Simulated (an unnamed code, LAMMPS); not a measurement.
# A ladder of settings on glassy 63ZnO-37GeO2 (mol %) (102 atoms), part 2 of 2

Aim: see how far forces, energy, pressure and gap of glassy 63ZnO-37GeO2 (mol %) (102 atoms) move when the settings change, and what each change costs. A setting counts as converged where the r.m.s. difference of forces stays under 1 % of the r.m.s. force.

unnamed code; Kohn-Sham DFT, PBE, PAW (set soft_2), plane waves.

The cell: 27 Zn, 16 Ge and 59 O. The quench rate of 50 K/ps is many orders above laboratory rates. The starting topology of bonds comes from the classical model. Sampling is at Γ alone, for a cell whose shortest periodic width is 11 Å.

So far. Step 7 (Functional PBEsol): Forces differ from the reference by 76 meV/Å r.m.s., 9.1 % of their size; the pressure by -4.8 GPa and the gap by -0.056 eV. Step 8 (Other settings): Forces differ from the reference by 0.013 meV/Å r.m.s., 0.0015 % of their size, well within a tolerance of 1 %.

### 10. The reference in detail

With the settings judged, the reference run is read for its physics.

Neighbours are counted within 2.50 Å (O-Zn), 2.17 Å (O-Ge).

Length of the force by element and coordination:

```csv
element,coordination,atoms,mean length of the force (eV/Å),spread,least,most
Ge,all,16,1.15,0.507,0.424,2.11
O,all,59,1.54,0.656,0.169,2.77
O,2,17,1.60,0.612,0.460,2.77
O,3,30,1.76,0.491,0.398,2.66
O,4,11,0.943,0.662,0.169,2.13
O,5,1,0.311,0,0.311,0.311
Zn,all,27,0.845,0.337,0.301,1.46
Zn,3,3,1.06,0.235,0.785,1.36
Zn,4,20,0.797,0.334,0.301,1.46
Zn,5,4,0.922,0.341,0.405,1.31
```

Löwdin charges by element and coordination (they lack the spilled electrons, 0.063 e an atom on average):

```
element  coordination  atoms  mean charge (e)  spread   least    most
     Ge           all     16             1.56  0.0392    1.48    1.65
      O           all     59            -0.98   0.141   -1.26  -0.765
      O             2     17           -0.848  0.0798  -0.981  -0.765
      O             3     30           -0.984  0.0953   -1.25  -0.775
      O             4     11            -1.15   0.105   -1.26   -1.01
      O             5      1            -1.23       0   -1.23   -1.23
     Zn           all     27             1.46  0.0221    1.42    1.50
     Zn             3      3             1.46   0.008    1.45    1.47
     Zn             4     20             1.46  0.0213    1.42    1.50
     Zn             5      4             1.43  0.0188    1.42    1.46
```

States in the cell by windows of 1 eV, zero at the Fermi level; the larger projections on atomic orbitals stand beside the total:

```
from (eV)  to (eV)  total   O p   Zn d  Zn s
      -10       -9    8.4   4.9    0.3   0.1
       -9       -8   12.4   7.2    1.2   0.4
       -8       -7   22.7  11.0    7.8   1.1
       -7       -6  105.6  33.9   63.8   2.4
       -6       -5  136.8  27.0  104.0   2.3
       -5       -4   90.2  28.0   55.0   2.3
       -4       -3   68.0  45.5   15.6   1.8
       -3       -2   82.2  67.1   10.2   0.9
       -2       -1   64.8  55.3    7.0   0.4
       -1        0   25.5  21.7    2.8   0.2
        0        1    4.2   2.1    0.1   1.0
        1        2    0.0   0.0    0.0   0.0
        2        3    9.0   1.9    0.1   3.8
        3        4   15.3   3.0    0.1   5.1
        4        5   20.0   3.6    0.1   6.5
```

With fixed occupations the program's Fermi level is the highest filled level.

Between -26 and -10 eV lie 283 more states.

The levels nearest the highest filled one (over half full), pooled over k-points and spins:

| level less the highest filled one (eV) | occupation |
| --- | --- |
| -0.6 | 2 |
| -0.470 | 2 |
| -0.270 | 2 |
| -0.186 | 2 |
| -0.101 | 2 |
| 0 | 2 |
| 0.658 | 0 |
| 2.37 | 0 |
| 2.57 | 0 |
| 2.68 | 0 |
| 2.82 | 0 |
| 2.94 | 0 |

Electrostatic potential energy in the ab plane at fractional z = 0.097, with atoms of Zn and Ge and O within 0.2 Å of it. With pseudopotentials it is smooth inside the atoms' cores, unlike the true potential.

Ten even steps from '_' (-34 eV) to '@' (12 eV), each cell a mean:
```
**----==##%%@@@@@@@@@@@@@@@@@@@@%%##++====##%%@@@@@@@@@@@@@@%%
%%%%%%%%%%@@@@@@@@@@@@@@@@@@@@@@##==..__..==##@@@@@@@@@@@@@@%%
%%@@@@@@@@@@@@%%@@@@@@@@@@@@@@@@##--______--**##%%@@%%####%%%%
%%@@@@@@@@##::..++@@@@@@@@@@@@@@%%++::..::==..__::**++--::==##
%%@@@@@@@@**____::%%@@@@@@@@@@@@@@%%##**##**..____==::____..==
%%@@@@@@@@%%++==**@@@@@@@@@@@@@@@@@@@@@@@@@@##++****::____..==
%%@@@@@@@@@@%%%%%%%%@@@@@@@@@@@@@@@@@@@@@@@@@@@@@@%%**----++##
@@@@@@@@@@@@%%####%%@@@@@@@@@@@@@@@@@@@@@@@@@@@@@@@@%%++::++%%
@@@@@@@@@@@@%%%%**++##@@@@@@@@%%%%%%@@@@@@@@@@@@@@@@%%--__::%%
%%%%@@@@@@@@@@##..__..##@@%%##++==++##@@@@@@%%**++##%%**++**%%
--==##%%@@@@@@%%::__::%%@@%%**--::==##%%@@%%==....::**%%%%##++
__..==%%@@@@@@@@%%##%%@@@@@@##++==**%%@@@@%%--____..++%%%%==..
__..==%%@@@@@@@@@@@@@@@@@@@@@@%%##%%@@@@@@%%**--::==##%%%%==..
--==##%%@@@@@@@@@@@@@@@@@@@@@@@@@@@@@@@@@@@@%%%%##%%++==**##++
%%%%%%@@@@@@@@@@@@@@@@@@@@@@@@@@@@@@@@@@@@@@@@@@@@%%::__--%%%%
@@@@@@@@@@@@@@@@@@@@@@@@@@@@@@@@@@@@@@@@@@@@@@@@@@@@++==**@@@@
@@@@@@@@@@@@@@@@@@@@@@@@@@@@@@@@@@@@@@@@@@@@@@@@@@@@%%%%%%@@@@
@@@@@@@@@@@@@@@@@@@@@@@@@@%%**++%%@@@@@@@@@@@@@@@@%%%%%%%%%%@@
@@@@@@@@@@@@@@@@@@@@@@@@@@++____==@@@@@@@@@@@@@@@@%%%%%%****##
##@@@@@@@@@@@@@@@@@@@@@@@@**::..++@@@@@@@@@@@@@@@@@@@@**..__..
##%%%%%%@@@@@@@@@@@@@@@@@@@@%%%%@@@@@@@@@@@@@@@@@@@@@@##..__..
**==--++##@@@@@@@@@@@@@@@@@@@@@@@@@@@@@@@@@@@@@@@@@@@@@@%%**##
--____..++%%@@@@@@@@@@@@@@@@@@@@@@@@@@@@##**%%@@@@@@@@@@@@@@##
--____..==%%@@@@@@@@@@@@@@@@@@@@@@@@%%%%##**%%@@@@@@@@@@@@@@##
```
Columns run along a (11.2 Å; values clipped at the 3rd and 97th percentile), rows up along b (11.2 Å). Atoms in or near the plane, at fractional coordinates: Zn at (0.07, 0.03), Zn at (0.01, 0.49), Ge at (0.62, 0.90), Ge at (0.90, 0.79), O at (0.75, 0.82), O at (0.22, 0.81), O at (0.94, 0.16), O at (0.48, 0.21), O at (0.30, 0.58).

Valence density in the ab plane at fractional z = 0.097, with atoms of Zn and Ge and O within 0.2 Å of it. It is the smooth field of the valence electrons, not physical close to the nuclei.

Values in e/Å³, 13 rows by 16 columns, each cell a mean:
```
 1  1  0  0  0  0  0  0  0  3  4  0  0  0  0  0
 0  0  0  1  1  0  0  0  0  8 12  1  2  0  1  0
 0  0  1  4  2  0  0  0  0  0  0  3  4  2 17  2
 0  0  0  1  0  0  0  0  0  0  0  0  0  0  3  1
 0  0  0  0  1  1  0  0  0  0  0  0  0  1  3  2
 1  0  0  0  4  3  0  0  1  0  0  1  4  1  1  1
13  1  0  0  0  0  0  0  1  0  0  1  7  1  0  3
 1  0  0  0  0  0  0  0  0  0  0  0  0  2  2  1
 0  0  0  0  0  0  0  0  0  0  0  0  0  1  1  0
 0  0  0  0  0  0  0  2  1  0  0  0  0  0  0  0
 0  0  0  0  0  0  0  4  2  0  0  0  0  0  2  4
 1  1  0  0  0  0  0  0  0  0  0  0  0  0  1  2
 6 14  0  0  0  0  0  0  0  0  1  1  0  0  0  0
```
Columns run along a (11.2 Å), rows up along b (11.2 Å). Atoms in or near the plane, at fractional coordinates: Zn at (0.07, 0.03), Zn at (0.01, 0.49), Ge at (0.62, 0.90), Ge at (0.90, 0.79), O at (0.75, 0.82), O at (0.22, 0.81), O at (0.94, 0.16), O at (0.48, 0.21), O at (0.30, 0.58).

Mean Löwdin charges: Ge +1.56, O -0.98, Zn +1.46 e (they miss 0.72 % of the electrons, so they add up to more than the cell's charge). The largest share in the top eV of filled states is O p (87 % of the projected weight), and in the lowest eV of empty states Zn s (51 % of the projected weight).

### 11. Local order

These statistics describe the geometry on which the runs were made.

Density 4.60 g/cm³, 13.69 Å³ an atom.

g(r), total and by pair (bins of 0.2 Å):

| r (Å) | total | O-O | O-Zn | O-Ge | Zn-Zn | Zn-Ge | Ge-Ge |
| --- | --- | --- | --- | --- | --- | --- | --- |
| 1.60 | 0.38 | 0.00 | 0.00 | 2.10 | 0.00 | 0.00 | 0.00 |
| 1.80 | 1.98 | 0.00 | 0.20 | 10.60 | 0.00 | 0.00 | 0.00 |
| 2.00 | 2.55 | 0.00 | 8.34 | 0.00 | 0.00 | 0.00 | 0.00 |
| 2.20 | 0.20 | 0.00 | 0.66 | 0.00 | 0.00 | 0.00 | 0.00 |
| 2.40 | 0.05 | 0.00 | 0.18 | 0.00 | 0.00 | 0.00 | 0.00 |
| 2.60 | 0.38 | 0.58 | 0.15 | 0.17 | 1.51 | 0.00 | 0.00 |
| 2.80 | 1.36 | 3.54 | 0.13 | 0.00 | 1.73 | 0.16 | 0.00 |
| 3.00 | 0.99 | 1.76 | 0.42 | 0.13 | 2.19 | 1.00 | 0.47 |
| 3.20 | 1.11 | 1.58 | 0.34 | 0.11 | 2.07 | 3.26 | 1.69 |
| 3.40 | 1.36 | 1.44 | 0.91 | 0.52 | 2.27 | 3.12 | 3.80 |
| 3.60 | 0.76 | 0.72 | 0.75 | 0.62 | 0.94 | 1.31 | 0.00 |
| 3.80 | 1.02 | 0.86 | 1.15 | 1.60 | 0.74 | 0.36 | 0.31 |
| 4.00 | 0.97 | 0.44 | 1.33 | 1.89 | 0.38 | 0.32 | 0.54 |
| 4.20 | 0.99 | 0.52 | 1.23 | 1.73 | 0.78 | 0.43 | 1.46 |
| 4.40 | 1.11 | 0.61 | 1.44 | 1.79 | 0.64 | 0.72 | 1.35 |
| 4.60 | 1.09 | 0.72 | 1.58 | 1.36 | 0.43 | 0.92 | 0.60 |
| 4.80 | 1.15 | 1.09 | 1.44 | 0.90 | 0.99 | 0.95 | 1.32 |
| 5.00 | 0.99 | 1.02 | 0.91 | 0.90 | 0.73 | 1.35 | 1.92 |
| 5.20 | 0.86 | 1.22 | 0.61 | 0.54 | 0.91 | 0.71 | 1.76 |
| 5.40 | 0.97 | 1.42 | 0.59 | 0.67 | 0.98 | 1.33 | 0.58 |

Bonds by pair of elements; cutoffs follow the first minimum of g(r), held within bounds set by covalent radii, and pairs that aren't listed don't count as bonded:

```csv
pair A-B,cutoff (Å),bonds,mean length (Å),spread (Å),shortest (Å),B about A,A about B
O-Zn,2.5,109,2.02,0.099,1.86,1.85,4.04
O-Ge,2.17,64,1.73,0.025,1.67,1.08,4
```

How many atoms have how many bonded neighbours:

```csv
element,mean,2,3,4,5
Ge,4,0,0,16,0
O,2.93,17,30,11,1
Zn,4.04,0,3,20,4
```

Oxygen atoms by the number of network formers (Si, P, Ge, B, Al, As, Ga) bound to them:

| network formers bound to O | O atoms | per cent |
| --- | --- | --- |
| 0 | 10 | 16.9 |
| 1 | 34 | 57.6 |
| 2 | 15 | 25.4 |

Network units: each former by its oxygen neighbours and how many of them bridge to another former:

| former | O neighbours | bridging O | atoms |
| --- | --- | --- | --- |
| Ge | 4 | 0 | 3 |
| Ge | 4 | 1 | 2 |
| Ge | 4 | 2 | 7 |
| Ge | 4 | 3 | 2 |
| Ge | 4 | 4 | 2 |

Rings of the network by King's shortest-path rule, up to 12 atoms, one path for each pair of neighbours; H, halogens, alkali and alkaline-earth atoms are left out, and the last column divides by all other atoms, bonded or not:

```csv
ring size (atoms),rings,per network atom
4,21,0.206
6,45,0.441
8,64,0.627
10,32,0.314
12,7,0.069
```

For some of the pairs, g(r) has its first main peak near 2.8 Å (O-O), 2.0 Å (O-Zn), 1.7 Å (O-Ge), 3.3 Å (Zn-Ge) and 3.3 Å (Ge-Ge). With the cutoffs above, all Ge atoms have 4, 51 % of O atoms have 3 and 74 % of Zn atoms have 4 bonded neighbours. Counting bonds to Ge alone, not to Zn, 25 % of the oxygens join two of these atoms and 58 % one; 17 % join none. The commonest Ge unit has 4 oxygens, 2 of them shared with other formers (7 of 16 atoms). Rings of 8 atoms are the most common (38 % of those counted); sizes run from 4 to 12, where the search stops.

Local excerpt of 13 atoms (numbers count through the whole input) about O94, which has 4 bonded neighbours where the commonest count for O is 3; x, y, z are measured from there.

```
atom      x      y      z  distance (Å)  bonds  Löwdin charge (e)     Fx     Fy  Fz (eV/Å)
 O94   0.00   0.00   0.00          0.00      4              -1.02  -1.37  -0.92       0.28
Ge34   1.37   1.07   0.25          1.76      4               1.53   0.88   0.25      -0.13
Zn17  -1.08  -0.28   1.67          2.01      4               1.47  -0.22   0.17       0.36
Zn12  -1.49   0.26  -1.41          2.07      4               1.42  -0.08   1.10       0.10
 Zn5  -0.07  -1.88  -0.87          2.07      4               1.47   0.98  -1.07       0.14
 O87   0.65   2.59   0.61          2.74      3              -0.98  -0.58   1.66       0.46
 O61   2.15   0.53   1.68          2.78      2              -0.79  -1.00  -0.66       0.83
 O95  -2.11  -1.67  -0.94          2.85      4              -1.02   0.96   0.71      -1.03
 O96   2.46   1.13  -1.08          2.91      3              -0.97   0.80  -0.14      -1.19
 O75   1.13  -1.57  -2.35          3.04      4              -1.26   0.24  -0.42       0.51
 O47  -1.64   2.19  -1.61          3.17      3              -1.00  -0.51  -1.68      -0.43
 O83  -2.15   1.36   1.91          3.18      3              -1.00   1.72  -0.33      -1.13
 O99   0.70  -3.13   0.30          3.23      2              -0.98  -1.42   0.84      -0.86
```

The column of bonds counts only the pairs O-Zn within 2.50 Å, O-Ge within 2.17 Å; other neighbours, such as metal atoms beside each other in a compound, aren't counted, and periodic images can show an atom twice.

### 12. What came out

```json
{
  "free energy per atom": "-1880.4176 eV/atom",
  "pressure": "6.397 GPa",
  "r.m.s. force component": "0.8335 eV/Å",
  "gap (highest filled to lowest empty level)": "0.6579 eV",
  "wall time of the 6 DFT runs": "3.5 min"
}
```

What this shows: Tightening the reference moves its forces by 0.0015 % with the preset high at the same cutoff, within the tolerance. No finished run tests a higher cutoff or a denser k-mesh on its own, so convergence there is open. Of the other numerical variants, scf.mixing.algorithm = "broyden", scf.mixing.beta = 0.2 and scf.n_extra_bands = 8 (0.0015 %) stays within 1 % of the reference. Among the changes of functional, dispersion, potentials or spin set against this reference, functional LDA moves the forces most, by 165 meV/Å r.m.s. (20 %).

The highest filled and lowest empty levels differ by 0.658 eV (at Γ alone); a semilocal functional tends to put such gaps too low. In a disordered cell it changes from sample to sample, and tail or defect levels can set it. With the cutoffs above, all Ge atoms have 4, 51 % of O atoms have 3 and 74 % of Zn atoms have 4 bonded neighbours.

What to keep in mind: The geometry was minimised with a classical potential after classical dynamics and isn't relaxed at this level: its force components are 0.83 eV/Å r.m.s. The pressure of 6.4 GPa belongs to a cell and atoms that aren't relaxed at this level.

Measured cost of this study's runs, whether or not they are used above (Zn27Ge16O59, 102 atoms), on shared hosts:

| program | run | level | k-mesh | cutoff | hardware | runs | wall time |
| --- | --- | --- | --- | --- | --- | --- | --- |
| unnamed code | SCF and DOS | PBE | 1×1×1 | 420 eV | 4 threads of Intel Xeon Platinum 8488C (Sapphire Rapids) | 3 | 34 to 43 s each |
| unnamed code | SCF and DOS | LDA | 1×1×1 | 420 eV | 4 threads of Intel Xeon Platinum 8488C (Sapphire Rapids) | 1 | 33 s |
| unnamed code | SCF and DOS | RPBE | 1×1×1 | 420 eV | 4 threads of Intel Xeon Platinum 8488C (Sapphire Rapids) | 1 | 34 s |
| unnamed code | SCF and DOS | PBEsol | 1×1×1 | 420 eV | 4 threads of Intel Xeon Platinum 8488C (Sapphire Rapids) | 1 | 33 s |

[Logs are printed without paths, hosts, clocks, repeated set-up lines and the standing remarks that a program may print on its own settings, such as how far it seeks lower states.]

[Hosts, paths, dates, database ids (printed as entryN), source tags and the programs' standing remarks are cut or masked in the printed files.]
